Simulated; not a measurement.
```
! title: Stack of 1T-GeBr2 under 1T-SnO2, shifted by a third of the diagonal in a perpendicular field
! method: plane-wave DFT, PBE-D3(BJ), built-in PAW (and 2 further levels or steps)
! program: unnamed code
! settings of one run: cutoff 420 eV, 18×18×1 k-mesh, smearing width 0.05 eV, 2 layers, stack of 1T-GeBr2 under 1T-SnO2, shifted by a third of the diagonal, PAW set soft 2
! cost: 8 runs, 5 min in all on 4 threads of Arm Neoverse V1, shared host (the runs of this entry)
! notes: The program’s warnings: xc potential rough in thin density. Semilocal functionals give gaps that are too small, and excitons are not included. Spin-orbit coupling is left out, which matters for the bands of elements this heavy.
! gap without field: 0.380 eV
! ionisation energy, upper face: 6.30 eV
! electron affinity, upper face: 5.92 eV
! step between the vacuum levels: 0.716 eV
! equivalent conductor thickness, atoms held: 9.53 Å
CELL_PARAMETERS angstrom
3.43941 0.00000 0.00000
-1.71971 2.97862 0.00000
0.00000 0.00000 26.46770
ATOMIC_POSITIONS crystal
Br 0.66667 0.33333 0.34004
Ge 0.00000 0.00000 0.41169
Br 0.33333 0.66667 0.48265
O 0.00000 0.00000 0.59050
Sn 0.33333 0.66667 0.62556
O 0.66667 0.33333 0.65996
```

[Logs are printed without paths, hosts, clocks, repeated set-up lines and the standing remarks that a program may print on its own settings, such as how far it seeks lower states.]

[Hosts, paths, dates, database ids (printed as entryN), source tags and the programs' standing remarks are cut or masked in the printed files.]

[Maps of the electrostatic potential energy from the program leave out the sawtooth potential of an applied field or a dipole correction, so their vacuum need not be flat; planar profiles and work functions include it.]
